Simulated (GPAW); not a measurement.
**1T-TiSe2 monolayer: work function by functional and basis**

Wanted: work functions and dipole of 1T-TiSe2 monolayer, with the cost of each level.

Method: GPAW, PAW setups; layer in a repeated cell with vacuum, relaxation of atoms and in-plane cell, in the first sound run; inputs show where later runs differ, in GPAW 26.7.0.

### Step 1. Starting point

The cell holds 3 atoms: 2 Se and 1 Ti. Cell: a = 3.540 Å, b = 3.540 Å, c = 19.405 Å, α = 90.0°, β = 90.0°, γ = 120.0°. Vacuum lies along c.

### Step 2. Relaxation

Forces are removed first; all later runs use this geometry.

run.py reads:

```python
import json
import numpy as np
from ase import Atoms
from ase.filters import FrechetCellFilter
from ase.optimize import BFGS
from gpaw import GPAW, PW

slab = Atoms(
    ['Se', 'Ti', 'Se'],
    positions=[
        [1.77000, 1.02191, 8.00000],
        [0.00000, 0.00000, 9.70247],
        [-0.00000, 2.04382, 11.40494]],
    cell=[[3.54, 0.0, 0.0], [-1.77, 3.06573, 0.0], [0.0, 0.0, 19.4049]],
    pbc=[True, True, True])

slab.calc = GPAW(mode=PW(600), xc='PBE', kpts={'size': (9, 9, 1), 'gamma': True},
                 occupations={'name': 'fermi-dirac', 'width': 0.05}, nbands='160%',
                 convergence={'density': 1e-05}, maxiter=200,
                 symmetry={'tolerance': 1e-3}, txt='slab.txt')
result = {}
# The in-plane cell is free; stress needs a cell that repeats along all three vectors
path = []
opt = BFGS(FrechetCellFilter(slab, mask=[1, 1, 0, 0, 0, 1]), maxstep=0.2)
opt.attach(lambda: path.append((slab.get_potential_energy(), slab.positions.tolist(), slab.get_forces().tolist())))
result['relaxed'] = bool(opt.run(fmax=0.02, steps=45))
result['path'] = path
result['cell'] = slab.cell.tolist()
print('in-plane lattice', slab.cell.cellpar().round(4)[[0, 1, 5]])
energy = slab.get_potential_energy()
fermi = slab.calc.get_fermi_level()
v = slab.calc.get_electrostatic_potential().mean((0, 1)) - fermi
n = slab.calc.get_pseudo_density().mean((0, 1))
L = slab.cell[2, 2]
z = np.arange(len(v)) * L / len(v)
low, high = slab.positions[:, 2].min(), slab.positions[:, 2].max()
below, above = np.interp([low - 5.8, high + 5.8], z, v)
slopes = [np.interp(x, z, np.gradient(v, z)) for x in (low - 5.8, high + 5.8)]
eps = np.array([[slab.calc.get_eigenvalues(k, s) for k in range(len(slab.calc.get_ibz_k_points()))]
                for s in range(slab.calc.get_number_of_spins())]) - fermi
top, bottom = eps[eps < 0].max(), eps[eps > 0].min()
dipole = slab.get_dipole_moment()[2]
print(f'energy {energy:.4f} eV, Fermi level {fermi:.4f} eV, dipole {dipole:.5f} e A')
print(f'potential 5.8 A off the faces, from the Fermi level: lower {below:.4f} eV, upper {above:.4f} eV')
print(f'slope of the potential there: lower {slopes[0]:.5f}, upper {slopes[1]:.5f} eV/A')
print(f'nearest levels on the mesh: {top:.4f} and {bottom:.4f} eV')
print('magnetic moment', round(slab.get_magnetic_moment(), 3))
result.update(energy=energy, fermi=fermi, dipole=dipole, below=below, above=above, slopes=slopes, edges=[top, bottom],
              z=z.tolist(), v=v.tolist(), n=n.tolist(), positions=slab.positions.tolist(),
              forces=slab.get_forces(apply_constraint=False).tolist(), moments=slab.get_magnetic_moments().tolist())
json.dump(result, open('result.json', 'w'))
```

Started as:

```
$ OMP_NUM_THREADS=1 OPENBLAS_NUM_THREADS=1 python run.py
```

Log:

```text
Step          Energy          fmax
BFGS:    0      -16.797134        1.357278
BFGS:    1      -16.857193        1.169551
BFGS:    2      -16.989425        0.391218
BFGS:    3      -16.996637        0.201201
BFGS:    4      -16.998830        0.183133
BFGS:    5      -17.015062        0.033094
BFGS:    6      -17.014861        0.002739
in-plane lattice [  3.537   3.537 120.   ]
energy -17.0115 eV, Fermi level -1.7822 eV, dipole 0.00057 e A
potential 5.8 A off the faces, from the Fermi level: lower 5.3802 eV, upper 5.3785 eV
slope of the potential there: lower 0.00035, upper 0.00038 eV/A
nearest levels on the mesh: -0.1807 and 0.0367 eV
magnetic moment 0.0
```

Elapsed: 2.7 min, on 1 thread of Arm Neoverse V2, shared host; peak memory 0.33 GiB.

This step gave:

```yaml
dipole_along_the_normal: 5.66e-4 e·Å
levels_nearest_the_fermi_level_on_the_mesh: -0.1807, 0.03673 eV from the Fermi level
```

The electrostatic potential energy of an electron (without an applied field's), less the Fermi level, planar mean by z:

z (Å), electrostatic potential energy of an electron (without an applied field's), less the Fermi level, planar mean (eV) and a bar from the least value:
```
      0.0        5.4 ##############################
      0.5        5.4 ##############################
      1.0        5.4 ##############################
      1.5        5.4 ##############################
      2.0        5.4 ##############################
      2.5        5.4 ##############################
      3.0        5.4 ##############################
      3.5        5.4 ##############################
      4.0        5.4 ##############################
      4.5        5.4 ##############################
      5.0        5.4 ##############################
      5.5        5.4 ##############################
      6.0        5.3 ##############################
      6.5        5.1 ##############################
      7.0        3.9 ############################
      7.5       -1.2 ####################
      8.0      -14.9 
      8.5      -10.5 #######
      9.0       -4.6 ###############
      9.5      -11.6 #####
     10.0      -10.0 #######
     10.5       -4.5 ###############
     11.0      -13.1 ###
     11.5      -12.2 ####
     12.0        0.4 #######################
     12.5        4.3 ############################
     13.0        5.1 ##############################
     13.5        5.3 ##############################
     14.0        5.4 ##############################
     14.5        5.4 ##############################
     15.0        5.4 ##############################
     15.5        5.4 ##############################
     16.0        5.4 ##############################
     16.5        5.4 ##############################
     17.0        5.4 ##############################
     17.5        5.4 ##############################
     18.0        5.4 ##############################
     18.5        5.4 ##############################
     19.0        5.4 ##############################
```

The pseudo valence density, planar mean by z:

```
z (Å)  pseudo valence density, planar mean (e/Å³)
 0.00                                           0
 0.52                                           0
 1.04                                           0
 1.56                                           0
 2.08                                           0
 2.60                                           0
 3.12                                           0
 3.64                                      3.0e-6
 4.16                                      1.6e-5
 4.68                                      6.8e-5
 5.20                                      3.2e-4
 5.72                                     0.00153
 6.24                                     0.00744
 6.76                                      0.0364
 7.28                                       0.157
 7.80                                       0.340
 8.32                                       0.283
 8.84                                       0.372
 9.36                                       0.732
 9.88                                        1.01
10.40                                       0.389
10.92                                       0.389
11.44                                       0.265
11.95                                       0.233
12.47                                      0.0608
12.99                                      0.0127
13.51                                     0.00259
14.03                                      5.4e-4
14.55                                      1.2e-4
15.07                                      2.4e-5
15.59                                      6.0e-6
16.11                                           0
16.63                                           0
17.15                                           0
17.67                                           0
18.19                                           0
18.71                                           0
19.23                                           0
```

The relaxation lowered the energy of the cell by 0.220 eV (energies extrapolated to zero smearing; the optimiser's log prints free energies). The largest force left on a free atom is 0.0027 eV/Å.

### Step 3. The slab's potential

The work function is the vacuum plateau of the electrostatic potential less the Fermi level; a dipole layer lets the two faces have plateaus of their own.

This step: GPAW, PAW setups; slab in vacuum (GPAW 26.7.0).

The cell differs from the one that the last finished run ended in (c 19.405 → 19.103 Å).

Edit run.py of step 2 so:

```diff
@@ -3,4 +3,2 @@
 from ase import Atoms
-from ase.filters import FrechetCellFilter
-from ase.optimize import BFGS
 from gpaw import GPAW, PW
@@ -10,21 +8,14 @@
     positions=[
-        [1.77000, 1.02191, 8.00000],
-        [0.00000, 0.00000, 9.70247],
-        [-0.00000, 2.04382, 11.40494]],
-    cell=[[3.54, 0.0, 0.0], [-1.77, 3.06573, 0.0], [0.0, 0.0, 19.4049]],
-    pbc=[True, True, True])
+        [1.76850, 1.02105, 8.00000],
+        [0.00000, -0.00000, 9.55168],
+        [-0.00000, 2.04209, 11.10336]],
+    cell=[[3.53701, -0.0, 0.0], [-1.7685, 3.06314, 0.0], [0.0, 0.0, 19.1034]],
+    pbc=[True, True, False])
 
-slab.calc = GPAW(mode=PW(600), xc='PBE', kpts={'size': (9, 9, 1), 'gamma': True},
+slab.calc = GPAW(mode=PW(400), xc='PBE', kpts={'size': (9, 9, 1), 'gamma': True},
                  occupations={'name': 'fermi-dirac', 'width': 0.05}, nbands='160%',
                  convergence={'density': 1e-05}, maxiter=200,
+                 poissonsolver={'dipolelayer': 'xy'},
                  symmetry={'tolerance': 1e-3}, txt='slab.txt')
 result = {}
-# The in-plane cell is free; stress needs a cell that repeats along all three vectors
-path = []
-opt = BFGS(FrechetCellFilter(slab, mask=[1, 1, 0, 0, 0, 1]), maxstep=0.2)
-opt.attach(lambda: path.append((slab.get_potential_energy(), slab.positions.tolist(), slab.get_forces().tolist())))
-result['relaxed'] = bool(opt.run(fmax=0.02, steps=45))
-result['path'] = path
-result['cell'] = slab.cell.tolist()
-print('in-plane lattice', slab.cell.cellpar().round(4)[[0, 1, 5]])
 energy = slab.get_potential_energy()
```

Log:

```text
energy -16.9353 eV, Fermi level -1.7245 eV, dipole -0.00028 e A
potential 5.8 A off the faces, from the Fermi level: lower 5.3758 eV, upper 5.3828 eV
slope of the potential there: lower -0.00007, upper 0.00007 eV/A
nearest levels on the mesh: -0.1819 and 0.0369 eV
magnetic moment 0.0
```

The job ended after 18 s (1 thread; peak memory 0.19 GiB).

Numbers from this step:

| Quantity | Value |
| --- | --- |
| dipole along the normal | -2.76e-4 e·Å |
| levels nearest the Fermi level on the mesh | -0.1819, 0.03688 eV from the Fermi level |
| upper work function | 5.383 eV |
| lower work function | 5.376 eV |

The electrostatic potential energy of an electron (without an applied field's), less the Fermi level, planar mean by z:

```
z (Å)  electrostatic potential energy of an electron (without an applied field's), less the Fermi level, planar mean (eV)
  0.0                                                                                                                5.38
  0.5                                                                                                                5.38
  1.0                                                                                                                5.38
  1.5                                                                                                                5.38
  2.0                                                                                                                5.38
  2.5                                                                                                                5.38
  3.0                                                                                                                5.38
  3.5                                                                                                                5.38
  4.0                                                                                                                5.38
  4.5                                                                                                                5.37
  5.0                                                                                                                5.37
  5.5                                                                                                                5.35
  6.0                                                                                                                5.26
  6.5                                                                                                                4.86
  7.0                                                                                                                3.03
  7.5                                                                                                               -4.52
  8.0                                                                                                               -16.9
  8.5                                                                                                               -7.04
  9.0                                                                                                               -5.91
  9.5                                                                                                               -13.1
 10.0                                                                                                               -7.41
 10.5                                                                                                               -5.48
 11.0                                                                                                               -16.3
 11.5                                                                                                               -7.44
 12.0                                                                                                                2.18
 12.5                                                                                                                4.67
 13.0                                                                                                                5.23
 13.5                                                                                                                5.35
 14.0                                                                                                                5.37
 14.5                                                                                                                5.38
 15.0                                                                                                                5.38
 15.5                                                                                                                5.38
 16.0                                                                                                                5.38
 16.5                                                                                                                5.38
 17.0                                                                                                                5.38
 17.5                                                                                                                5.38
 18.0                                                                                                                5.38
 18.5                                                                                                                5.38
```

The pseudo valence density, planar mean oscillates, so the rows of the table below give means over windows of 1 Å about each position, cut where the curve ends. Its maxima inside the range that stand out by 2 % of the span (Å: e/Å³): 7.6: 0.341, 8.5: 0.400, 9.6: 1.14, 10.6: 0.400, 11.5: 0.341. Its minima: 8.1: 0.215, 8.7: 0.371, 10.4: 0.371, 11.0: 0.215.

The pseudo valence density, planar mean by z; means over each step:

```
z (Å)  pseudo valence density, planar mean (e/Å³)
    4                                      2.2e-5
    5                                      4.2e-4
    6                                     0.00892
    7                                       0.138
    8                                       0.301
    9                                       0.605
   10                                       0.673
   11                                       0.308
   12                                       0.168
   13                                      0.0119
   14                                      5.9e-4
   15                                      3.0e-5
```

The potential is flat to 7.1e-5 eV/Å where it is read, so the vacuum is wide enough.

### Step 4. OptPBE vdW: xc = "optPBE-vdW"

The same geometry under optPBE-vdW, to see how far the functional moves the levels against the vacuum (the van der Waals functionals take revPBE setups).

Edit run.py of step 3 so:

```diff
@@ -14,3 +14,3 @@
 
-slab.calc = GPAW(mode=PW(400), xc='PBE', kpts={'size': (9, 9, 1), 'gamma': True},
+slab.calc = GPAW(mode=PW(400), xc='optPBE-vdW', kpts={'size': (9, 9, 1), 'gamma': True},
                  occupations={'name': 'fermi-dirac', 'width': 0.05}, nbands='160%',
```

Log:

```text
energy -47.9875 eV, Fermi level -1.8610 eV, dipole -0.00028 e A
potential 5.8 A off the faces, from the Fermi level: lower 5.5650 eV, upper 5.5720 eV
slope of the potential there: lower -0.00008, upper 0.00008 eV/A
nearest levels on the mesh: -0.2094 and 0.0393 eV
magnetic moment 0.0
```

The job ended after 28 s (1 thread; peak memory 0.34 GiB).

Numbers from this step:

```
levels nearest the Fermi level on the mesh : -0.2094, 0.03935 eV from the Fermi level
upper work function                        : 5.572 eV
lower work function                        : 5.565 eV
```

Table of electrostatic potential energy of an electron (without an applied field's), less the Fermi level, planar mean by z:

```
z (Å)  electrostatic potential energy of an electron (without an applied field's), less the Fermi level, planar mean (eV)
    0                                                                                                                5.57
    1                                                                                                                5.56
    2                                                                                                                5.56
    3                                                                                                                5.56
    4                                                                                                                5.56
    5                                                                                                                5.56
    6                                                                                                                5.43
    7                                                                                                                3.11
    8                                                                                                               -16.9
    9                                                                                                               -5.92
   10                                                                                                               -7.41
   11                                                                                                               -16.3
   12                                                                                                                2.26
   13                                                                                                                5.39
   14                                                                                                                5.56
   15                                                                                                                5.57
   16                                                                                                                5.57
   17                                                                                                                5.57
   18                                                                                                                5.57
```

The pseudo valence density, planar mean oscillates, so the rows of the table below give means over windows of 1 Å about each position, cut where the curve ends. Its maxima inside the range that stand out by 2 % of the span (Å: e/Å³): 7.6: 0.340, 8.5: 0.400, 9.6: 1.14, 10.6: 0.400, 11.5: 0.340. Its minima: 8.1: 0.215, 8.7: 0.370, 10.4: 0.370, 11.0: 0.215.

Table of pseudo valence density, planar mean by z; means over each step:

z (Å), pseudo valence density, planar mean (e/Å³) and a bar:
```
        4       0.00 
        5       0.00 
        6       0.01 
        7       0.14 ######
        8       0.30 #############
        9       0.60 ###########################
       10       0.67 ##############################
       11       0.31 ##############
       12       0.17 #######
       13       0.01 #
       14       0.00 
       15       0.00
```

Force by atom:

```
atom  x (eV/Å)  y (eV/Å)  z (eV/Å)   size
 Se1     0.000     0.000    -0.160  0.160
 Ti2     0.000     0.000     0.000  0.000
 Se3     0.000     0.000     0.160  0.160
```

The upper face's work function is 5.572 eV, against 5.383 eV in the first plane-wave PBE run at this geometry.

(Part 1 of 2 ends here.)

[Logs are printed without paths, hosts, clocks, repeated set-up lines and the standing remarks that a program may print on its own settings, such as how far it seeks lower states.]

[Hosts, paths, dates, database ids (printed as entryN), source tags and the programs' standing remarks are cut or masked in the printed files.]
